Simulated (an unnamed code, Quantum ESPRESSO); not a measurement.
**GaN (rock salt): bulk modulus from a few volumes**

How stiff is rock salt GaN under hydrostatic load? Each row scales the relaxed cell evenly and relaxes the atoms. The symmetry of the cell is held, so distortions that would lower it, which this phase may prefer, aren't tested. The phase is followed to these pressures whether or not it stays the stable one.

Calculated with Quantum ESPRESSO 7.5, PBEsol, PseudoDojo 0.4.1 norm-conserving potentials, cutoff 1170 eV, Fermi–Dirac smearing 0.02 eV, k-mesh 11×11×11, no spin polarisation, no spin-orbit coupling.

Reference cell, relaxed at zero pressure with PBEsol (Fm-3m): a = 2.9853 Å, b = 2.9853 Å, c = 2.9853 Å, α = 60.00°, β = 60.00°, γ = 60.00°.

```csv
atom,x,y,z
Ga,0.0000,0.0000,0.0000
N,0.5000,0.5000,0.5000
```

```
V (Å³/atom)    V/V0  P (GPa)  E − E0 (meV/atom)
     8.8417  0.9400   16.513               27.5
     9.2180  0.9800    4.911                2.8
     9.5942  1.0200   −4.376                2.6
     9.7824  1.0400   −8.295               10.1
     9.9705  1.0600  −11.807               21.9
```

V0 = 9.4061 Å³ an atom, where the residual pressure P0 is +0.010 GPa. **Question.** Fit the Birch–Murnaghan law and give the pressure and the energy at V = 9.0299 Å³ an atom, a row left out above.

With the Eulerian strain f = ½[(V0/V)^(2/3) − 1] and F = (P − P0)/[3f(1 + 2f)^(5/2)], the third-order law is the line F = B0 + (3/2) B0 (B′ − 4) f.

```csv
f,F (GPa)
0.02106,235.63
0.00678,233.01
−0.00656,230.46
−0.01291,228.99
−0.01905,227.84
```

A straight line through the 5 rows: the means are −0.002136 for f and 231.19 for F, Σ(Δx)² = 0.001039 and ΣΔxΔy = 0.2028, so the slope is 0.2028/0.001039 = 195.15 and the intercept 231.19 − (195.15)(−0.002136) = 231.6.

Hence B0 = 231.6 GPa and B′ = 4 + (195.1)/(1.5 × 231.6) = 4.56. For the withheld volume f = 0.01379, F = 234.29 GPa and P = 10.39 GPa. The run itself gives 10.39 GPa, so the estimate misses by 0.00 GPa, a rounding's worth.

Integrating the same law gives E − E0 = (9/2) B0 V0 f²[1 + (B′ − 4) f] + P0(V0 − V), with 1 GPa Å³ = 6.2415 meV: 11.8 meV an atom. The run itself gives 11.8 meV, so the estimate misses by 0.0 meV, a rounding's worth.

The same fit over all rows at other levels or in other programs gives B0 = 243 GPa with r2SCAN (unnamed code), 233 GPa with PBEsol (Quantum ESPRESSO, GBRV) and 232 GPa with PBEsol (unnamed code).

Measured cost of this study's runs, whether or not they are used above (GaN, 2 atoms, k-mesh 11×11×11), on shared hosts:

| program | run | level | cutoff | hardware | runs | wall time |
| --- | --- | --- | --- | --- | --- | --- |
| unnamed code | cell relaxation | r2SCAN | 600 eV | 4 threads of Arm Neoverse V1 | 1 | 3.7 s |
| unnamed code | relaxation of atoms and bands | r2SCAN | 600 eV | 4 threads of Arm Neoverse V1 | 7 | 2.8 to 3.5 s each |
| unnamed code | cell relaxation | PBEsol | 600 eV | 8 threads of Arm Neoverse V1 | 1 | 2.4 s |
| unnamed code | relaxation of atoms and bands | PBEsol | 600 eV | 8 threads of Arm Neoverse V1 | 7 | 1.1 to 1.8 s each |

[Logs are printed without paths, hosts, clocks, repeated set-up lines and the standing remarks that a program may print on its own settings, such as how far it seeks lower states.]
